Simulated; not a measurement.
# 3-layer 1T-SrBrI (AA) in a perpendicular field, part 2 of 3

What dipole does a perpendicular field induce in the 3-layer 1T-SrBrI (AA), and does the gap follow? A positive field points along +c.

Plane-wave DFT, PBE-D3(BJ), built-in PAW.

So far, gap on the k-mesh (eV): step 2 (relaxation) 3.73.

## 3. Single point, field 0, start network

A sawtooth potential applies the field, turning back in the middle of the vacuum. With the dipole correction the typed value is the field outside the slab. The induced dipole is small, so the SCF threshold is tight.

The cell differs from the one that the last finished run ended in (c 66.771 → 34.438 Å).

Contents of input.yaml:

```yaml
crystal:
  lattice:
    - [4.6299451271, 0.0, 0.0]
    - [-2.3149725636, 4.0096500982, 0.0]
    - [0.0, 0.0, 34.4384132065]
  atoms:
    - { symbol: I, position: [0.6666666667, 0.3333333333, 0.2613360826] }
    - { symbol: Sr, position: [0.0, 0.0, 0.3160105575] }
    - { symbol: Br, position: [0.3333333333, 0.6666666667, 0.3596726017] }
    - { symbol: I, position: [0.6666666667, 0.3333333333, 0.4508498486] }
    - { symbol: Sr, position: [0.0, 0.0, 0.5053031691] }
    - { symbol: Br, position: [0.3333333333, 0.6666666667, 0.54889133] }
    - { symbol: I, position: [0.6666666667, 0.3333333333, 0.6400698819] }
    - { symbol: Sr, position: [0.0, 0.0, 0.694612987] }
    - { symbol: Br, position: [0.3333333333, 0.6666666667, 0.7386639174] }
kpoints:
  mp_grid: { grid: [12, 12, 1] }
  band_path:
    path: [[0, 0, 0], [0.5, 0, 0], [0.33333333, 0.33333333, 0], [0, 0, 0]]
    npoints: 16
hamiltonian:
  xc: pbe
  dispersion: d3bj
scf:
  occupations: { method: fermi_dirac, width: 0.02585 }
  convergence: { dr2_threshold: 1.0e-10 }
efield:
  axis: 3
  dipole_correction: true
  ramp_position: 0.97
  ramp_width: 0.06
  amplitude: 0
output:
  dos: { projected: true, e_range: [-6, 5] }
  bader: true
  write_potential: true
  write_density: true
  volumetric_format: npy
  elf: true
```

On the command line:

```bash
$ dft run input.yaml --threads 4 --pin off --max-ram 12288MiB --backend cpu --events-out ev --progress --plain --runs-dir out
```

Numbers of over 12 decimals in the logs are rounded to 6 here.

Output:

```text
[...]
Crystal: 9 atoms, lattice volume = 639.331 Å³
Basis set: ecut = 420 eV, 12541 PW (Γ)
Bands: 62, of which v1, the nominal top of the filled ones, is band 51 counted from 1 (50 counted from 0)
Symmetry: 6 space group operations
[...]
k-points: 19 of 144 (time reversal used)
[...]
SCF iter   1: F=—  HF=-41540.146349 eV  |F-HF|=—  |Δ(HF+E_count)|=         —  Δρ=7.25e-4  dr2=2.06e-2  ethr=1.77e-3  p=0.043 e·Å  D=1.22e-2 V/Å  ΔV_dip=-0.42 eV  dr2_dipole=3.38e-3  V_vac-E_F(+/−)=4.50/4.92 eV  ⟨swp⟩=17.5  Hψ=8300  notcnv=0  defer=8
efield: sawtooth ramp at fractional position 0.9700 (set: `efield.ramp_position`, or a place that a band, a saddle search or an elastic batch's reference lends), width 0.0600; the density the first Hamiltonian is built on has a dipole p = 0.043 e·Å; the dipole correction subtracts the counter field D = 1.22e-2 V/Å, which shifts the + side's vacuum level by -0.42 eV against the − side's; the planar-averaged density in the ramp window peaks in size at 1.4e-5 e/Å³
[...]
SCF iter   2: F=—  HF=-41540.151304 eV  |F-HF|=—  |Δ(HF+E_count)|=   4.95e-3  Δρ=5.47e-4  dr2=6.09e-3  ethr=2.02e-5  p=0.086 e·Å  D=2.43e-2 V/Å  ΔV_dip=-0.84 eV  dr2_dipole=5.00e-6  V_vac-E_F(+/−)=4.24/5.07 eV  ⟨swp⟩=4.1  Hψ=2699  notcnv=0  defer=89
[...]
SCF iter  10: F=-41540.150378 eV  HF=-41540.150378 eV  |F-HF|=8.73e-11  |Δ(HF+E_count)|=   1.14e-9  Δρ=8.41e-8  dr2=6.88e-11  ethr=1.00e-12  p=0.101 e·Å  D=2.86e-2 V/Å  ΔV_dip=-0.98 eV  dr2_dipole=3.71e-13  V_vac-E_F(+/−)=4.15/5.14 eV  ⟨swp⟩=15.6  Hψ=5864  notcnv=0
SCF 1 converged in 10 iterations: F = -41540.150378 eV  dr2 = 6.88e-11
[...]
NSCF: frozen V_eff on 49 k-points
efield: sawtooth ramp at fractional position 0.9700 (kept from the solve that this one continues, or follows in the run), width 0.0600; the density the first Hamiltonian is built on has a dipole p = 0.101 e·Å; the dipole correction subtracts the counter field D = 2.86e-2 V/Å, which shifts the + side's vacuum level by -0.98 eV against the − side's; the planar-averaged density in the ramp window peaks in size at 7.4e-6 e/Å³
[...]
SCF converged after 10 iterations
Free energy (F): -41540.150378 eV
[...]
Internal energy: -41540.150378 eV  (E = F + TS)
E sigma→0 (E₀):  -41540.150378 eV
Fermi energy:    1.018925 eV
Dipole field:    D = 0.028588 V/Å  (p = 0.101005 e·Å, saw-weighted, corrected)
Work function:   Φ+ = 4.1507 eV   Φ− = 5.1352 eV
Levels:          The Fermi level and band energies are counted from a zero that moves with the ramp; work functions are not
[...]
--- Band table (eV; the first three rows and the last of 19) ---
  k-point 0: bands = [... 47 lower, -1.2167, -1.0864, -0.8450, -0.8450, 2.9291, 3.4633, 3.8131, 3.8131, ... 7 higher]
  k-point 1: bands = [... 47 lower, -1.2431, -1.1316, -0.9212, -0.8723, 3.0892, 3.5842, 3.7020, 3.8961, ... 7 higher]
  k-point 2: bands = [... 47 lower, -1.3154, -1.3110, -1.0249, -0.9432, 3.3234, 3.6083, 3.7494, 3.9963, ... 7 higher]
  k-point 18: bands = [... 47 lower, -1.6339, -1.6262, -1.5874, -1.3465, 4.0069, 4.0309, 4.3441, 4.3834, ... 7 higher]
--- Bader charges: 9 sites ---
  site symbol  charge [e]  shift [e]
     0      I     -0.7339     0.0000
     1     Sr      1.5177     0.0000
     2     Br     -0.7865     0.0000
     3      I     -0.7297     0.0000
     4     Sr      1.5161     0.0000
     5     Br     -0.7863     0.0000
     6      I     -0.7304     0.0000
     7     Sr      1.5177     0.0000
     8     Br     -0.7847     0.0000
  estimated error of the sums over rays = 2.5e-4 e
```

Wall time 49 s (4 threads of Intel Xeon 6975P-C (Granite Rapids), shared host); peak memory 2 GiB.

In the SCF lines HF is the Harris–Foulkes energy and dr2 the Hartree energy of the density residual, in eV; the loop may stop once dr2 is under the threshold and the program's other checks hold. Hψ counts applications of the Hamiltonian.

Numbers from this step:

| Quantity | Value |
| --- | --- |
| dipole along the normal | 0.1010 e·Å |
| gap along the path | 3.726 eV |
| smallest direct gap along the path | 3.774 eV |
| step between the vacuum levels | -0.9845 eV |
| ionisation energy, upper face | 6.015 eV |
| electron affinity, upper face | 2.288 eV |
| ionisation energy, lower face | 6.999 eV |
| gap, the smaller of path and mesh | 3.726 eV |

Running mean over a fixed 2.7 Å (it still follows the layers) of the planar mean; the ramp of the sawtooth is left out. The electron's electrostatic potential energy less the Fermi level by z:

| z (Å) | electron's electrostatic potential energy less the Fermi level (eV) |
| --- | --- |
| 4 | 5.14 |
| 5 | 5.13 |
| 6 | 5.09 |
| 7 | 4.37 |
| 8 | 2.35 |
| 9 | -0.208 |
| 10 | -4.21 |
| 11 | -5.71 |
| 12 | -5.02 |
| 13 | -0.559 |
| 14 | 1.57 |
| 15 | 0.739 |
| 16 | -2.69 |
| 17 | -5.27 |
| 18 | -6.56 |
| 19 | -2.81 |
| 20 | 0.234 |
| 21 | 1.37 |
| 22 | -0.795 |
| 23 | -4.82 |
| 24 | -6.29 |
| 25 | -5.83 |
| 26 | -1.15 |
| 27 | 2.44 |
| 28 | 4.06 |
| 29 | 4.15 |
| 30 | 4.15 |
| 31 | 4.15 |

The density of states has structure finer than the step of the table below, so its rows give means over 0.25 eV, whole bins alone (the curve runs from -6 to 3.15 eV). Peaks (eV: height): -4.130: 39.5, -3.990: 29.9, -3.930: 40.6, -2.990: 28.2, -2.910: 32.9, -2.660: 30.1, -2.550: 29.5.

Density of states against energy, zero at the Fermi level of the run, which the smearing sets inside the gap; means over each step:

| energy (eV) | density of states (states/eV a cell) |
| --- | --- |
| -5.00 | 0 |
| -4.75 | 0.422 |
| -4.50 | 8.16 |
| -4.25 | 9.03 |
| -4.00 | 19.0 |
| -3.75 | 15.8 |
| -3.50 | 8.71 |
| -3.25 | 11.5 |
| -3.00 | 16.1 |
| -2.75 | 15.9 |
| -2.50 | 15.6 |
| -2.25 | 12.6 |
| -2.00 | 4.18 |
| -1.75 | 0.0792 |
| -1.50 | 0 |
| -1.25 | 0 |
| -1.00 | 0 |
| -0.75 | 0 |
| -0.50 | 0 |
| -0.25 | 0 |
| 0.00 | 0 |
| 0.25 | 0 |
| 0.50 | 0 |
| 0.75 | 0 |
| 1.00 | 0 |
| 1.25 | 0 |
| 1.50 | 0 |
| 1.75 | 0.0215 |
| 2.00 | 2.16 |
| 2.25 | 4.60 |
| 2.50 | 5.21 |
| 2.75 | 7.66 |
| 3.00 | 8.94 |

Projected DOS per atom over height of the atomic layer and energy from the Fermi level. Layers: I Sr Br I Sr Br I Sr Br from below.

Values in states/eV, 22 rows by 9 columns, each cell a mean:
```
0.1 0.2 0.0 0.1 0.2 0.0 0.1 0.3 0.1
0.0 0.1 0.0 0.0 0.2 0.0 0.0 0.2 0.0
0.0 0.0 0.0 0.0 0.1 0.0 0.1 0.3 0.1
0.0 0.0 0.0 0.0 0.0 0.0 0.0 0.0 0.0
0.0 0.0 0.0 0.0 0.0 0.0 0.0 0.0 0.0
0.0 0.0 0.0 0.0 0.0 0.0 0.0 0.0 0.0
0.0 0.0 0.0 0.0 0.0 0.0 0.0 0.0 0.0
0.0 0.0 0.0 0.0 0.0 0.0 0.0 0.0 0.0
0.0 0.0 0.0 0.0 0.0 0.0 0.0 0.0 0.0
0.0 0.0 0.0 0.0 0.0 0.0 0.0 0.0 0.0
0.0 0.0 0.0 0.0 0.0 0.0 0.0 0.0 0.0
0.0 0.0 0.0 0.0 0.0 0.0 0.0 0.0 0.0
4.6 0.0 0.7 0.4 0.0 0.0 0.0 0.0 0.0
5.6 0.1 1.3 6.6 0.1 0.8 0.7 0.0 0.1
2.1 0.1 0.8 3.4 0.1 1.1 6.9 0.1 0.8
0.5 0.1 4.5 0.8 0.1 0.9 3.0 0.1 0.6
0.7 0.3 4.9 1.4 0.1 5.7 0.6 0.0 3.6
0.2 0.2 1.5 1.0 0.4 4.3 1.6 0.1 5.7
0.0 0.0 0.0 0.1 0.1 0.9 0.9 0.5 3.0
0.0 0.0 0.0 0.0 0.0 0.0 0.0 0.0 0.0
0.0 0.0 0.0 0.0 0.0 0.0 0.0 0.0 0.0
0.0 0.0 0.0 0.0 0.0 0.0 0.0 0.0 0.0
```
Columns: height of the atomic layer (Å) from 9 to 25.4 (not evenly spaced); rows upwards: energy from the Fermi level (eV) from -5.96 to 3.13.

The electronic bands at the labelled points (eV, zero at the Fermi level of the run, which the smearing sets inside the gap):

| point | band 48 | band 49 | band 50 | band 51 | band 52 | band 53 | band 54 | band 55 |
| --- | --- | --- | --- | --- | --- | --- | --- | --- |
| Γ | -2.24 | -2.11 | -1.86 | -1.86 | 1.91 | 2.44 | 2.79 | 2.79 |
| halfway | -2.43 | -2.41 | -2.13 | -2.05 | 2.18 | 2.52 | 2.89 | 2.98 |
| M | -2.55 | -2.55 | -2.31 | -2.21 | 1.86 | 2.21 | 2.59 | 3.62 |
| halfway | -2.65 | -2.58 | -2.44 | -2.31 | 2.28 | 2.60 | 2.98 | 3.42 |
| K | -2.65 | -2.65 | -2.61 | -2.37 | 2.99 | 3.01 | 3.33 | 3.36 |
| halfway | -2.54 | -2.44 | -2.18 | -2.16 | 2.49 | 2.74 | 2.88 | 3.08 |
| Γ | -2.24 | -2.11 | -1.86 | -1.86 | 1.91 | 2.44 | 2.79 | 2.79 |

Valence density in the ca plane at fractional y = 0.000, with atoms of Sr within 0.2 Å of it. It is the smooth field of the valence electrons, not physical close to the nuclei.

Ten steps, logarithmic in the rise over the least value, from '0' (0.0 e/Å³) to '9' (2.5 e/Å³), each cell a mean:
```
00000000000000000001137999974100000001147999
00000000000000000011235799853110000111236899
00000000000000000122233466532211001122233566
00000000000000001233333333333321111233333333
00000000000000011344443222234432112344443222
00000000000000012345543222334432212345543222
00000000000000012344443222334432112344443222
00000000000000001234433222233332112234433222
00000000000000001123333344332221111223333344
00000000000000000112224678642110000112234687
00000000000000000011136899963100000011237999
00000000000000000001137999974100000001148999
```
Columns run along c (16.0 Å, from fractional 0.06 to 0.52 of the cell), rows up along a (4.6 Å). Atoms in or near the plane, at fractional coordinates: Sr at (0.32, 0.00), Sr at (0.51, 0.00).

Electrostatic potential energy in the ca plane at fractional y = 0.000, with atoms of Sr within 0.2 Å of it. With pseudopotentials it is smooth inside the atoms' cores, unlike the true potential.

Values in eV, 7 rows by 16 columns, each cell a mean:
```
  6   6   6   6   6   6   5   1 -37 -51  -3   4   5   4 -10 -63
  6   6   6   6   6   6   5   3  -6  -8   1   5   5   4  -1 -11
  6   6   6   6   6   6   4   2   2   2   3   5   5   3   2   2
  6   6   6   6   6   6   3   1   3   3   3   5   5   1   2   3
  6   6   6   6   6   6   4   3   1   1   3   5   5   3   2   0
  6   6   6   6   6   6   5   2 -12 -18   0   5   5   4  -3 -23
  6   6   6   6   6   6   5   0 -45 -59  -4   4   5   3 -14 -70
```
Columns run along c (16.0 Å, from fractional 0.06 to 0.52 of the cell; values clipped at the 3rd and 97th percentile), rows up along a (4.6 Å). Atoms in or near the plane, at fractional coordinates: Sr at (0.32, 0.00), Sr at (0.51, 0.00).

ELF in the ca plane at fractional y = 0.000, with atoms of Sr within 0.2 Å of it. It is the smooth field of the valence electrons, not physical close to the nuclei.

Values, 7 rows by 16 columns, each cell a mean:
```
0.00 0.00 0.00 0.00 0.02 0.04 0.53 0.67 0.45 0.01 0.01 0.03 0.12 0.72 0.73 0.11
0.00 0.00 0.00 0.03 0.23 0.39 0.20 0.46 0.16 0.17 0.03 0.31 0.27 0.34 0.33 0.18
0.00 0.00 0.01 0.14 0.56 0.73 0.43 0.07 0.50 0.48 0.07 0.62 0.69 0.17 0.21 0.62
0.00 0.00 0.01 0.20 0.63 0.76 0.56 0.13 0.64 0.56 0.09 0.67 0.75 0.27 0.34 0.71
0.00 0.00 0.01 0.11 0.49 0.69 0.33 0.07 0.37 0.42 0.06 0.56 0.61 0.13 0.14 0.52
0.00 0.00 0.00 0.02 0.13 0.24 0.27 0.67 0.20 0.09 0.02 0.19 0.16 0.54 0.52 0.10
0.00 0.00 0.00 0.00 0.01 0.02 0.59 0.50 0.52 0.01 0.00 0.02 0.15 0.65 0.67 0.15
```
Columns run along c (16.0 Å, from fractional 0.11 to 0.57 of the cell), rows up along a (4.6 Å). Atoms in or near the plane, at fractional coordinates: Sr at (0.32, 0.00), Sr at (0.51, 0.00).

The gap is 3.73 eV, with the valence edge 6.01 eV and the conduction edge 2.29 eV under the upper vacuum level. Spin-orbit coupling, left out in this run, matters for the bands of elements this heavy.

## 4. Single point, field 0.1 V/Å

Edit input.yaml of step 3 so:

```diff
@@ -31,6 +31,4 @@
   ramp_width: 0.06
-  amplitude: 0
+  amplitude: 0.1
 output:
-  dos: { projected: true, e_range: [-6, 5] }
-  bader: true
   write_potential: true
@@ -38,2 +36 @@
   volumetric_format: npy
-  elf: true
```

Output:

```text
[...]
Crystal: 9 atoms, lattice volume = 639.331 Å³
Basis set: ecut = 420 eV, 12541 PW (Γ)
Bands: 62, of which v1, the nominal top of the filled ones, is band 51 counted from 1 (50 counted from 0)
Symmetry: 6 space group operations
[...]
k-points: 19 of 144 (time reversal used)
[...]
k-point 0: bands = [... 47 lower, -1.2544, -1.2056, -1.0886, -1.0886, 3.0836, 3.4498, 3.8226, 4.0082, ... 7 higher]
  k-point 1: bands = [... 47 lower, -1.2928, -1.2812, -1.1295, -1.1158, 3.2550, 3.5848, 3.8654, 3.9424, ... 7 higher]
  k-point 2: bands = [... 47 lower, -1.3760, -1.3506, -1.2060, -1.1872, 3.5077, 3.6628, 3.8546, 3.9147, ... 7 higher]
  k-point 18: bands = [... 47 lower, -1.8003, -1.7751, -1.6967, -1.5829, 4.1699, 4.1880, 4.3460, 4.4038, ... 7 higher]
[key lines of the parts left out:]
SCF converged after 11 iterations
Free energy (F): -41540.167390 eV
Fermi energy:    0.981510 eV
Dipole field:    D = 0.067712 V/Å  (p = 0.239238 e·Å, saw-weighted, corrected)
```

The job ended after 42 s (4 threads; peak memory 1.8 GiB).

The dipole is 0.239 e·Å, 0.138 e·Å from its value without field, and the gap 4.133 eV.

## 5. Atoms held, field -0.1 V/Å

Edit input.yaml of step 4 so:

```diff
@@ -31,3 +31,3 @@
   ramp_width: 0.06
-  amplitude: 0.1
+  amplitude: -0.1
 output:
```

Output:

```text
[...]
Crystal: 9 atoms, lattice volume = 639.331 Å³
Basis set: ecut = 420 eV, 12541 PW (Γ)
Bands: 62, of which v1, the nominal top of the filled ones, is band 51 counted from 1 (50 counted from 0)
Symmetry: 6 space group operations
[...]
k-points: 19 of 144 (time reversal used)
[...]
k-point 0: bands = [... 47 lower, -1.1782, -0.9137, -0.5999, -0.5999, 2.7255, 3.4514, 3.6118, 3.6118, ... 7 higher]
  k-point 1: bands = [... 47 lower, -1.2041, -0.9369, -0.6883, -0.6270, 2.8763, 3.4805, 3.5859, 3.6946, ... 7 higher]
  k-point 2: bands = [... 47 lower, -1.2703, -1.0866, -0.8151, -0.6972, 3.1121, 3.4215, 3.6986, 3.9233, ... 7 higher]
  k-point 18: bands = [... 47 lower, -1.5748, -1.4285, -1.3537, -1.0971, 3.8072, 3.8454, 4.1847, 4.3439, ... 7 higher]
[key lines of the parts left out:]
SCF converged after 12 iterations
Free energy (F): -41540.147190 eV
Fermi energy:    1.045605 eV
Dipole field:    D = -0.010543 V/Å  (p = -0.037249 e·Å, saw-weighted, corrected)
```

Elapsed: 42 s, on 4 threads; peak memory 1.7 GiB.

The dipole is -0.0372 e·Å, -0.138 e·Å from its value without field, and the gap 3.291 eV.

## 6. Atoms held, field 0.5 V/Å

Edit input.yaml of step 5 so:

```diff
@@ -29,5 +29,5 @@
   dipole_correction: true
-  ramp_position: 0.97
-  ramp_width: 0.06
-  amplitude: -0.1
+  ramp_position: 0.9206
+  ramp_width: 0.1532
+  amplitude: 0.5
 output:
```

Output:

```text
[...]
Crystal: 9 atoms, lattice volume = 639.331 Å³
Basis set: ecut = 420 eV, 12541 PW (Γ)
Bands: 62, of which v1, the nominal top of the filled ones, is band 51 counted from 1 (50 counted from 0)
Symmetry: 6 space group operations
[...]
k-points: 19 of 144 (time reversal used)
[...]
k-point 0: bands = [... 47 lower, -1.3842, -0.8539, -0.6806, -0.6806, 2.6053, 3.1716, 3.4437, 3.4437, ... 7 higher]
  k-point 1: bands = [... 47 lower, -1.4131, -0.8449, -0.7784, -0.7096, 2.7544, 3.2310, 3.3321, 3.5270, ... 7 higher]
  k-point 2: bands = [... 47 lower, -1.4884, -1.0333, -0.8139, -0.7851, 2.9591, 3.2161, 3.5204, 3.7494, ... 7 higher]
  k-point 18: bands = [... 47 lower, -1.7480, -1.3641, -1.3002, -1.1714, 3.6524, 3.6982, 3.9876, 4.3517, ... 7 higher]
[key lines of the parts left out:]
SCF converged after 12 iterations
Free energy (F): -41540.373742 eV
Fermi energy:    0.923336 eV
Dipole field:    D = 0.224387 V/Å  (p = 0.792794 e·Å, saw-weighted, corrected)
```

It took 43 s on 4 threads; peak memory 1.7 GiB; 2.8 min of CPU time.

The dipole is 0.793 e·Å, 0.692 e·Å from its value without field, and the gap 3.207 eV.

## 7. Single point, field -0.3 V/Å

Edit input.yaml of step 6 so:

```diff
@@ -29,6 +29,8 @@
   dipole_correction: true
-  ramp_position: 0.9206
-  ramp_width: 0.1532
-  amplitude: 0.5
+  ramp_position: 0.966
+  ramp_width: 0.0625
+  amplitude: -0.3
 output:
+  dos: { projected: true, e_range: [-6, 5] }
+  bader: true
   write_potential: true
@@ -36 +38,2 @@
   volumetric_format: npy
+  elf: true
```

Output:

```text
[...]
Crystal: 9 atoms, lattice volume = 639.331 Å³
Basis set: ecut = 420 eV, 12541 PW (Γ)
Bands: 62, of which v1, the nominal top of the filled ones, is band 51 counted from 1 (50 counted from 0)
Symmetry: 6 space group operations
[...]
k-points: 19 of 144 (time reversal used)
[...]
--- Bader charges: 9 sites ---
  site symbol  charge [e]  shift [e]
     0      I     -0.7219     0.0000
     1     Sr      1.5158     0.0000
     2     Br     -0.7916     0.0000
     3      I     -0.7225     0.0000
     4     Sr      1.5141     0.0000
     5     Br     -0.7915     0.0000
     6      I     -0.7232     0.0000
     7     Sr      1.5157     0.0000
     8     Br     -0.7947     0.0000
  estimated error of the sums over rays = 2.8e-4 e
[key lines of the parts left out:]
SCF converged after 11 iterations
Free energy (F): -41540.182307 eV
Fermi energy:    1.060450 eV
Dipole field:    D = -0.088863 V/Å  (p = -0.313966 e·Å, saw-weighted, corrected)
```

Run time: 59 s. Hardware: 4 threads; peak memory 2 GiB.

The dipole is -0.314 e·Å, -0.415 e·Å from its value without field, and the gap 2.357 eV.

## 8. Response, atoms held

This step: plane-wave DFT, PBE-D3(BJ), built-in PAW; response to a field along the normal, atoms held.

The dipoles give the slope, and the difference of two potentials shows where the field is screened.

This step gave:

* equivalent conductor thickness p/(ε₀AE): 13.47 Å
* distance between the outer atoms: 16.44 Å

Table of dipole of the cell by applied field:

```csv
applied field (V/Å),dipole of the cell (e·Å)
-0.300,-0.314
-0.100,-0.0372
0.000,0.101
0.100,0.239
0.500,0.793
```

Local field over the applied field, running mean. From the potentials at -0.1 and 0.1 V/Å; running mean over 2.5 Å. The local field over applied field by z:

| z (Å) | local field over applied field |
| --- | --- |
| 5 | 0.996 |
| 6 | 0.965 |
| 7 | 0.799 |
| 8 | 0.483 |
| 9 | 0.231 |
| 10 | 0.221 |
| 11 | 0.268 |
| 12 | 0.296 |
| 13 | 0.411 |
| 14 | 0.450 |
| 15 | 0.317 |
| 16 | 0.209 |
| 17 | 0.248 |
| 18 | 0.279 |
| 19 | 0.342 |
| 20 | 0.453 |
| 21 | 0.404 |
| 22 | 0.240 |
| 23 | 0.223 |
| 24 | 0.265 |
| 25 | 0.287 |
| 26 | 0.454 |
| 27 | 0.742 |
| 28 | 0.946 |
| 29 | 0.994 |
| 30 | 0.999 |

Electrons, planar mean, per unit field. Table of induced electron density by z:

z (Å), induced electron density (e/Å³ per V/Å) and a bar from the least value:
```
        5    0.00002 ############
        6    0.00016 #############
        7    0.00121 ###################
        8    0.00321 ##############################
        9    0.00053 ###############
       10   -0.00130 ####
       11    0.00037 ##############
       12   -0.00004 ############
       13   -0.00197 #
       14    0.00080 ################
       15    0.00161 #####################
       16   -0.00036 ##########
       17   -0.00076 #######
       18    0.00074 ################
       19   -0.00066 ########
       20   -0.00177 ##
       21    0.00256 ##########################
       22    0.00074 ################
       23   -0.00121 #####
       24    0.00032 ##############
       25    0.00004 ############
       26   -0.00207 
       27   -0.00177 ##
       28   -0.00026 ##########
       29   -0.00002 ############
       30    0.00000 ############
```

(Continued in part 3 of 3.)

[Logs are printed without paths, hosts, clocks, repeated set-up lines and the standing remarks that a program may print on its own settings, such as how far it seeks lower states.]

[Hosts, paths, dates, database ids (printed as entryN), source tags and the programs' standing remarks are cut or masked in the printed files.]

[Maps of the electrostatic potential energy from the program leave out the sawtooth potential of an applied field or a dipole correction, so their vacuum need not be flat; planar profiles and work functions include it.]

[The density of states shown here was stored with 400 of the rows of the run's finer table, so its peaks can read low, often by over a quarter, or be missed, and its means over a window can be off by a tenth or more.]
